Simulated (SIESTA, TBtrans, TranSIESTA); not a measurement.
# Transport through 1 layer of Rh in Ta(100), on the host's in-plane sites, first of a series, part 2 of 4

Aim: the trend of the conductance over a series that starts from 1 layer of Rh in Ta(100), on the host's in-plane sites. The current runs along the third cell vector; the first and last atoms are layers of the leads.

SIESTA 5.4.2, TranSIESTA 5.4.2 and TBtrans 5.4.2; PBE, numerical atomic orbitals (DZP), PseudoDojo norm-conserving files converted to PSML; Green functions with half-infinite leads (the session's first sound run).

So far. Step 2 (One principal layer of the lead): SIESTA lists orbital radii in bohr. The longest on the lead's atoms, 6.78 bohr, is 3.59 Å, so two such orbitals overlap up to 7.17 Å; the nearest atoms of layers two apart are 8.63 Å apart. The projectors of the pseudopotentials let the Hamiltonian reach a little farther than the overlap. Step 3 (The junction at zero bias, 14 atoms, case layers 1): The open region is not held to a fixed charge; it ends 9.5e-4 electron under neutrality, which is small.

## Step 4: T(E) at 0 V, 14 atoms, case layers 1

This step: PBE, numerical atomic orbitals (DZP), PseudoDojo norm-conserving files converted to PSML; open system by non-equilibrium Green functions (TBtrans 5.4.2).

With the Hamiltonian fixed, the transmission follows on an energy grid along the real axis; no further self-consistency is needed.

TBT.fdf

```
TS.Voltage 0 eV
%block TBT.k
  16 0 0 0.0
  0 16 0 0.0
  0 0 1 0.0
%endblock TBT.k
%block TBT.Contour.line
  from -1.02 eV to 1.02 eV
  delta 0.04 eV
  method mid-rule
%endblock TBT.Contour.line
TBT.T.Bulk true
TBT.DOS.Gf true
TBT.T.Eig 0
TBT.Elecs.Eta 0.0001 eV
%include DEV.fdf
```

Run with:

```sh
OMP_NUM_THREADS=1 mpirun -n 4 tbtrans TBT.fdf > s0.tbt0.out
```

Output:

```text
[set-up: chosen lines alone; mixer, timer, moment and ruler lines and repeats of a warning are left out throughout]
                           *  WELCOME TO TBtrans  *
reinit: Reading from file TBT.fdf
reinit: System Label: DEV
tbt: Number of transport k-points = 130
tbt: Electronic temperature (reference)             =  300.0000 K
tbt: No applied bias
tbt:           >> Electrodes <<
tbt: >> Left
tbt:   Chemical shift                               =    0.000000 eV
tbt:   Electronic temperature                       =  300.000000 K
tbt:   Electrode self-energy imaginary Eta          =  0.1000E-03 eV
tbt: >> Right
tbt:   Chemical shift                               =    0.000000 eV
tbt:   Electronic temperature                       =  300.000000 K
tbt:   Electrode self-energy imaginary Eta          =  0.1000E-03 eV
ts:              >> TBtrans contour <<
 Left principal cell is perfect!
 Right principal cell is perfect!
Region (6): [A]-device
  [ 5 -- 10 ]
  [ 1 -- 4 ]
  [ 5 -- 8 ]
  [ 11 -- 14 ]
  [ 7 -- 10 ]
Region (3): [TRI] device region
tbt: [memory] sum of electrode and sparse: 10.299 MB
tbt: Estimated file size of DEV.TBT.nc: 6.812 MB
[...]
Currents (ensure entire Fermi function window):
Left -> Right, V [V] / I [A]:  0.00000     V /  0.00000     A
Left -> Right, V [V] / P [W]:  0.00000     V /  0.00000     W
```

Wall time 87 s (4 MPI ranks of Arm Neoverse V1, shared host); peak memory 0.2 GiB.

Numbers from this step:

* transmission at the Fermi level: 1.212
* open channels of the lead: 2.557
* conductance: 1.225 G₀
* conductance per area: 8.61e14 S/m²

One spin. The transmission by energy, zero at the Fermi level:

energy (eV), transmission and a bar from the least value:
```
   -1.000       0.84 ##############
   -0.960       0.84 ##############
   -0.880       0.82 #############
   -0.840       0.80 ############
   -0.800       0.79 ############
   -0.720       0.76 ###########
   -0.680       0.81 ############
   -0.640       0.83 #############
   -0.560       0.85 ##############
   -0.520       0.85 ##############
   -0.440       0.92 #################
   -0.400       0.94 #################
   -0.360       0.99 ###################
   -0.280       1.14 #########################
   -0.240       1.19 ###########################
   -0.200       1.22 ############################
   -0.120       1.26 ##############################
   -0.080       1.26 ##############################
   -0.040       1.24 #############################
    0.000       1.21 ############################
    0.040       1.22 ############################
    0.080       1.21 ############################
    0.120       1.20 ############################
    0.200       1.19 ###########################
    0.240       1.18 ###########################
    0.280       1.16 ##########################
    0.360       1.11 ########################
    0.400       1.09 #######################
    0.440       1.06 ######################
    0.520       0.94 ##################
    0.560       0.85 ##############
    0.640       0.78 ###########
    0.680       0.76 ##########
    0.720       0.72 #########
    0.800       0.55 ##
    0.840       0.55 ##
    0.880       0.50 #
    0.960       0.50 
    1.000       0.49
```

At the mean Fermi level; k in fractions of b1, b2. Transmission by k, the first 40 of 130 rows:

```tsv
k1	k2	weight	t
-0.4375	0	0.007812	2.73
-0.375	0	0.007812	2.594
-0.3125	0	0.007812	2.081
-0.25	0	0.007812	1.819
-0.1875	0	0.007812	1.412
-0.125	0	0.007812	0.1869
-0.0625	0	0.007812	0.01607
0	0	0.003906	0.6161
0.5	0	0.003906	2.377
-0.4375	0.0625	0.007812	2.796
-0.375	0.0625	0.007812	2.636
-0.3125	0.0625	0.007812	2.038
-0.25	0.0625	0.007812	1.445
-0.1875	0.0625	0.007812	1.109
-0.125	0.0625	0.007812	0.03567
-0.0625	0.0625	0.007812	0.06621
0	0.0625	0.007812	0.01607
0.0625	0.0625	0.007812	0.06621
0.125	0.0625	0.007812	0.03567
0.1875	0.0625	0.007812	1.109
0.25	0.0625	0.007812	1.445
0.3125	0.0625	0.007812	2.038
0.375	0.0625	0.007812	2.636
0.4375	0.0625	0.007812	2.796
0.5	0.0625	0.007812	2.625
-0.4375	0.125	0.007812	2.313
-0.375	0.125	0.007812	2.135
-0.3125	0.125	0.007812	1.007
-0.25	0.125	0.007812	1.065
-0.1875	0.125	0.007812	0.8034
-0.125	0.125	0.007812	0.7845
-0.0625	0.125	0.007812	0.03567
0	0.125	0.007812	0.1869
0.0625	0.125	0.007812	0.03567
0.125	0.125	0.007812	0.7845
0.1875	0.125	0.007812	0.8034
0.25	0.125	0.007812	1.065
0.3125	0.125	0.007812	1.007
0.375	0.125	0.007812	2.135
0.4375	0.125	0.007812	2.313
```

Mulliken DOS an atom, one spin over height of the atomic layer and energy from the Fermi level.

Ten even steps from '0' (0.13 states/eV) to '9' (1.89 states/eV), each cell a mean:
```
000000
021200
122210
398932
021200
058510
010100
010111
110111
110111
110111
111122
211122
211122
211123
210123
221233
211123
211123
322233
211122
211122
```
Columns: height of the atomic layer (Å) from 7.47 to 15.4 (not evenly spaced); rows upwards: energy from the Fermi level (eV) from -1 to 1.

One spin. The open channels of the lead by energy, zero at the Fermi level:

energy (eV), open channels of the lead and a bar from the least value:
```
   -1.000       2.18 #################
   -0.960       2.18 #################
   -0.880       2.10 ################
   -0.840       2.24 ##################
   -0.800       2.18 #################
   -0.720       2.21 #################
   -0.680       2.31 ##################
   -0.640       2.24 ##################
   -0.560       2.34 ###################
   -0.520       2.38 ###################
   -0.440       2.63 #######################
   -0.400       2.73 ########################
   -0.360       2.85 ##########################
   -0.280       3.20 ##############################
   -0.240       3.01 ############################
   -0.200       2.88 ##########################
   -0.120       2.78 #########################
   -0.080       2.70 #######################
   -0.040       2.57 ######################
    0.000       2.56 ######################
    0.040       2.56 ######################
    0.080       2.40 ####################
    0.120       2.26 ##################
    0.200       2.04 ###############
    0.240       2.00 ##############
    0.280       1.96 ##############
    0.360       1.95 ##############
    0.400       1.93 ##############
    0.440       1.78 ###########
    0.520       1.62 #########
    0.560       1.46 #######
    0.640       1.31 #####
    0.680       1.14 ###
    0.720       1.04 ##
    0.800       0.96 #
    0.840       0.96 #
    0.880       0.99 #
    0.960       0.93 
    1.000       0.90
```

One spin; device region. The density of states, device by energy, zero at the Fermi level; read off at these points:

```tsv
energy (eV)	density of states, device (states/eV)
-1.000	3.30
-0.920	3.02
-0.880	3.01
-0.800	4.85
-0.720	3.17
-0.640	3.10
-0.600	3.00
-0.520	3.62
-0.440	3.05
-0.360	2.95
-0.320	3.40
-0.240	3.05
-0.160	2.80
-0.120	2.73
-0.040	2.61
0.000	2.69
0.040	2.49
0.120	2.10
0.160	2.01
0.240	1.92
0.320	1.88
0.360	1.82
0.440	1.84
0.520	7.82
0.600	2.48
0.640	2.12
0.680	14.4
0.720	1.94
0.800	2.57
0.880	2.02
0.920	1.59
1.000	1.17
```

The conductance is 1.23 G0. By hand: With G0 = 2e²/h = 77.48 µS, G = 1.23 × 77.48 µS = 94.9 µS, a resistance of 10.5 kΩ a cell. Per area that is a resistance of 0.00116 Ω µm², or 0.605 fΩ m² once the contact resistance of the lead's 2.557 channels (thermal mean) is taken off.

## Step 5: Self-consistent junction, 0 V, 14 atoms, case layers 2

This step: PBE, numerical atomic orbitals (DZP), PseudoDojo norm-conserving files converted to PSML; open system by non-equilibrium Green functions (TranSIESTA 5.4.2).

System of this step: 2 layers of Rh in Ta(100), on the host's in-plane sites. The cell holds 14 atoms: 12 Ta and 2 Rh. Its edges and angles: a = 3.320 Å, b = 3.320 Å, c = 22.469 Å, α = 90.0°, β = 90.0°, γ = 90.0°. Regions: left electrode layer, 4 atoms (4 Ta); scattering region, 6 atoms (4 Ta and 2 Rh); right electrode layer, 4 atoms (4 Ta). The structure's axis is c.

Changed here: layers 2.

DEV.fdf

```
SystemLabel DEV
NumberOfAtoms 14
NumberOfSpecies 2
%block ChemicalSpeciesLabel
  1 73 Ta
  2 45 Rh
%endblock ChemicalSpeciesLabel
LatticeConstant 1.0 Ang
%block LatticeVectors
  3.320000 0.000000 0.000000
  0.000000 3.320000 0.000000
  0.000000 0.000000 22.468532
%endblock LatticeVectors
AtomicCoordinatesFormat Ang
%block AtomicCoordinatesAndAtomicSpecies
  0.000000 0.000000 0.830000 1
  1.660000 1.660000 2.490000 1
  0.000000 0.000000 4.150000 1
  1.660000 1.660000 5.810000 1
  0.000000 0.000000 7.470000 1
  1.660000 1.660000 9.130000 1
  0.000000 0.000000 10.597133 2
  1.660000 1.660000 11.871399 2
  0.000000 0.000000 13.338532 1
  1.660000 1.660000 14.998532 1
  0.000000 0.000000 16.658532 1
  1.660000 1.660000 18.318532 1
  0.000000 0.000000 19.978532 1
  1.660000 1.660000 21.638532 1
%endblock AtomicCoordinatesAndAtomicSpecies
XC.Functional GGA
XC.Authors PBE
PAO.BasisSize DZP
PAO.EnergyShift 0.01 Ry
PAO.SplitNorm 0.15
Mesh.Cutoff 300 Ry
ElectronicTemperature 300 K
Spin non-polarized
MaxSCFIterations 200
SCF.MustConverge true
SCF.DM.Tolerance 0.002
SCF.H.Tolerance 0.03 eV
TS.SCF.DM.Tolerance 0.0001
TS.SCF.H.Tolerance 2.205e-04 Ry
SCF.Mixer.Method Pulay
SCF.Mixer.Weight 0.05
SCF.Mixer.History 10
WriteMullikenPop 1
%block kgrid.MonkhorstPack
  8 0 0 0.0
  0 8 0 0.0
  0 0 3 0.0
%endblock kgrid.MonkhorstPack
%block TS.Elecs
  Left
  Right
%endblock TS.Elecs
%block TS.Elec.Left
  HS ELEC.TSHS
  DM-init bulk
  chemical-potential Left
  semi-inf-direction -A3
  electrode-position 1
  bulk true
  Eta 0.0001 eV
  Out-of-core true
  tbt.Out-of-core false
%endblock TS.Elec.Left
%block TS.Elec.Right
  HS ELEC.TSHS
  DM-init bulk
  chemical-potential Right
  semi-inf-direction +A3
  electrode-position end -1
  bulk true
  Eta 0.0001 eV
  Out-of-core true
  tbt.Out-of-core false
%endblock TS.Elec.Right
%block TS.ChemPots
  Left
  Right
%endblock TS.ChemPots
%block TS.ChemPot.Left
  mu V/2
  contour.eq
    begin
      C-Left
      T-Left
    end
%endblock TS.ChemPot.Left
%block TS.Contour.C-Left
  part circle
  from -100.0 eV + V/2 to -10 kT + V/2
  points 40
  method g-legendre
%endblock TS.Contour.C-Left
%block TS.Contour.T-Left
  part tail
  from prev to inf
  points 10
  method g-fermi
%endblock TS.Contour.T-Left
%block TS.ChemPot.Right
  mu -V/2
  contour.eq
    begin
      C-Right
      T-Right
    end
%endblock TS.ChemPot.Right
%block TS.Contour.C-Right
  part circle
  from -100.0 eV - V/2 to -10 kT - V/2
  points 40
  method g-legendre
%endblock TS.Contour.C-Right
%block TS.Contour.T-Right
  part tail
  from prev to inf
  points 10
  method g-fermi
%endblock TS.Contour.T-Right
TS.Elecs.Neglect.Principal true
TS.Contours.Eq.Pole 2.5 eV
%block TS.Contours.nEq
  neq
%endblock TS.Contours.nEq
%block TS.Contour.nEq.neq
  part line
  from -|V|/2 - 5 kT to |V|/2 + 5 kT
  delta 0.02 eV
  method mid-rule
%endblock TS.Contour.nEq.neq
Diag.ParallelOverK true
SaveElectrostaticPotential true
DM.UseSaveDM true
SolutionMethod transiesta
TS.Voltage 0 eV
TS.SCF.dQ.Converge false
TS.Contours.nEq.Eta 0.005 eV
```

Run with:

```sh
OMP_NUM_THREADS=1 mpirun -n 4 siesta DEV.fdf > s1.scf0.out
```

Output:

```text
[...]
initatomlists: Number of atoms, orbitals, and projectors:     14   266   420
siesta: k-grid: Number of k-points = 110
ts: Voltage                                         =    0.0000 Volts
Attempting to read DM, EDM from TSDE file... Failed...
Attempting to read DM from file... Failed...
InitMesh: MESH = 36 x 36 x 240 = 311040
[...]
iscf     Eharris(eV)        E_KS(eV)     FreeEng(eV)     dDmax    Ef(eV) dHmax(eV)
[...]
ts-scf:   30   -32334.656043   -32334.607833   -32334.607833  0.000895 -3.670677  0.022431
[...]
ts-scf:   32   -32334.559754   -32334.589280   -32334.589280  0.000697 -3.670677  0.001377
ts-q:    84.059    49.985     1.977    49.985     1.977 -0.243E-02
ts-scf:   33   -32334.591022   -32334.590154   -32334.590154  0.000034 -3.670677  0.001193
[...]
SCF Convergence by DM+H criterion
max |DM_out - DM_in|         :     0.0000336924
max |H_out - H_in|      (eV) :     0.0011932554
     Q(TS) - Q(dev)          :    -0.0024349732
SCF cycle converged after 33 iterations
Total charge                  [Q]  :    189.99757
Excess charge                [dQ]  : -2.43497E-03
siesta:         Total =  -27631.975386
siesta:         Fermi =      -3.670677
Job completed
```

The job ended after 4.5 min (4 MPI ranks; peak memory 1 GiB).

The open region is not held to a fixed charge; it ends 0.0024 electron under neutrality, which is small. The largest force on an atom between the electrode layers and over 3 Å from them is 1.9 eV/Å, so this geometry lies well off its minimum at this level.

## Step 6: Transmission at zero bias, 14 atoms, case layers 2

This step: PBE, numerical atomic orbitals (DZP), PseudoDojo norm-conserving files converted to PSML; open system by non-equilibrium Green functions (TBtrans 5.4.2).

TBT.fdf is that of step 4.

Run with:

```sh
OMP_NUM_THREADS=1 mpirun -n 4 tbtrans TBT.fdf > s1.tbt0.out
```

Output:

```text
[set-up: chosen lines alone; mixer, timer, moment and ruler lines and repeats of a warning are left out throughout]
                           *  WELCOME TO TBtrans  *
reinit: Reading from file TBT.fdf
reinit: System Label: DEV
tbt: Number of transport k-points = 130
tbt: Electronic temperature (reference)             =  300.0000 K
tbt: No applied bias
tbt:           >> Electrodes <<
tbt: >> Left
tbt:   Chemical shift                               =    0.000000 eV
tbt:   Electronic temperature                       =  300.000000 K
[...]
tbt:   Electronic temperature                       =  300.000000 K
tbt:   Electrode self-energy imaginary Eta          =  0.1000E-03 eV
ts:              >> TBtrans contour <<
 Left principal cell is perfect!
 Right principal cell is perfect!
Region (6): [A]-device
  [ 5 -- 10 ]
  [ 1 -- 4 ]
  [ 5 -- 8 ]
  [ 11 -- 14 ]
  [ 7 -- 10 ]
Region (3): [TRI] device region
tbt: [memory] sum of electrode and sparse: 10.082 MB
tbt: Estimated file size of DEV.TBT.nc: 6.812 MB
[...]
Currents (ensure entire Fermi function window):
Left -> Right, V [V] / I [A]:  0.00000     V /  0.00000     A
Left -> Right, V [V] / P [W]:  0.00000     V /  0.00000     W
```

Wall time 88 s (4 MPI ranks); peak memory 0.2 GiB.

One spin. Transmission against energy, zero at the Fermi level:

energy (eV), transmission and a bar from the least value:
```
   -1.000       0.86 #################
   -0.920       0.86 ################
   -0.800       0.81 ##############
   -0.720       0.79 ##############
   -0.600       0.75 ############
   -0.520       0.80 ##############
   -0.480       0.95 #####################
   -0.440       0.89 ##################
   -0.320       0.97 ######################
   -0.240       1.06 ##########################
   -0.160       1.12 ############################
   -0.120       1.16 ##############################
   -0.040       1.12 ############################
    0.000       1.10 ###########################
    0.040       1.04 #########################
    0.160       0.95 #####################
    0.240       0.97 ######################
    0.320       0.95 #####################
    0.440       0.88 #################
    0.520       0.81 ##############
    0.600       0.73 ###########
    0.720       0.61 ######
    0.800       0.62 ######
    0.920       0.55 ###
    1.000       0.48
```

The conductance is 1.09 G0, 11 % under that of the case layers 1. By hand: Mott's formula S = −(π²k²T/3e) d ln T/dE has the factor 7.33 µV/K × eV at 300 K; T(−0.05 eV) = 1.129 and T(+0.05 eV) = 1.034 give a slope of -0.878 per eV and S ≈ 6.44 µV/K, against 5.77 from the full integral. Per area that is a resistance of 0.00131 Ω µm², or 0.754 fΩ m² once the contact resistance of the lead's 2.557 channels (thermal mean) is taken off.

## Step 7: Self-consistent junction, 0 V, 16 atoms, case layers 3

This step: PBE, numerical atomic orbitals (DZP), PseudoDojo norm-conserving files converted to PSML; open system by non-equilibrium Green functions (TranSIESTA 5.4.2).

System of this step: 3 layers of Rh in Ta(100), on the host's in-plane sites. The cell holds 16 atoms: 13 Ta and 3 Rh. Its edges and angles: a = 3.320 Å, b = 3.320 Å, c = 25.403 Å, α = 90.0°, β = 90.0°, γ = 90.0°. Regions: left electrode layer, 4 atoms (4 Ta); scattering region, 8 atoms (5 Ta and 3 Rh); right electrode layer, 4 atoms (4 Ta). The structure's axis is c.

Changed here: layers 3.

DEV.fdf: that of step 5 with these lines changed.

```diff
@@ -1,3 +1,3 @@
 SystemLabel DEV
-NumberOfAtoms 14
+NumberOfAtoms 16
 NumberOfSpecies 2
@@ -11,3 +11,3 @@
   0.000000 3.320000 0.000000
-  0.000000 0.000000 22.468532
+  0.000000 0.000000 25.402799
 %endblock LatticeVectors
@@ -23,8 +23,10 @@
   1.660000 1.660000 11.871399 2
-  0.000000 0.000000 13.338532 1
-  1.660000 1.660000 14.998532 1
-  0.000000 0.000000 16.658532 1
-  1.660000 1.660000 18.318532 1
-  0.000000 0.000000 19.978532 1
-  1.660000 1.660000 21.638532 1
+  0.000000 0.000000 13.145665 2
+  1.660000 1.660000 14.612799 1
+  0.000000 0.000000 16.272799 1
+  1.660000 1.660000 17.932799 1
+  0.000000 0.000000 19.592799 1
+  1.660000 1.660000 21.252799 1
+  0.000000 0.000000 22.912799 1
+  1.660000 1.660000 24.572799 1
 %endblock AtomicCoordinatesAndAtomicSpecies
@@ -51,3 +53,3 @@
   0 8 0 0.0
-  0 0 3 0.0
+  0 0 2 0.0
 %endblock kgrid.MonkhorstPack
```

Run with:

```sh
OMP_NUM_THREADS=1 mpirun -n 4 siesta DEV.fdf > s2.scf0.out
```

Output:

```text
[...]
initatomlists: Number of atoms, orbitals, and projectors:     16   304   470
siesta: k-grid: Number of k-points = 77
ts: Voltage                                         =    0.0000 Volts
Attempting to read DM, EDM from TSDE file... Failed...
Attempting to read DM from file... Failed...
InitMesh: MESH = 36 x 36 x 270 = 349920
[...]
iscf     Eharris(eV)        E_KS(eV)     FreeEng(eV)     dDmax    Ef(eV) dHmax(eV)
[...]
ts-scf:   16   -37295.686796   -37295.685802   -37295.685802  0.000136 -3.668011  0.004616
[...]
ts-scf:   18   -37295.686168   -37295.683759   -37295.683759  0.000109 -3.668011  0.002757
ts-q:   113.999    49.985     1.990    49.985     2.024 -0.177E-02
ts-scf:   19   -37295.686228   -37295.684996   -37295.684996  0.000052 -3.668011  0.001898
[...]
SCF Convergence by DM+H criterion
max |DM_out - DM_in|         :     0.0000515826
max |H_out - H_in|      (eV) :     0.0018980085
     Q(TS) - Q(dev)          :    -0.0017706742
SCF cycle converged after 19 iterations
Total charge                  [Q]  :    219.99823
Excess charge                [dQ]  : -1.77067E-03
siesta:         Total =  -32593.070228
siesta:         Fermi =      -3.668011
Job completed
```

It took 3.7 min on 4 MPI ranks; peak memory 1.1 GiB.

The open region is not held to a fixed charge; it ends 0.0018 electron under neutrality, which is small. The largest force on an atom between the electrode layers and over 3 Å from them is 1.7 eV/Å, so this geometry lies well off its minimum at this level.

(Continued in part 3 of 4.)

[Logs are printed without paths, hosts, clocks, repeated set-up lines and the standing remarks that a program may print on its own settings, such as how far it seeks lower states.]

[Hosts, paths, dates, database ids (printed as entryN), source tags and the programs' standing remarks are cut or masked in the printed files.]

[The hand estimate by Mott's formula is printed only where it lies within 25 % of the full integral.]
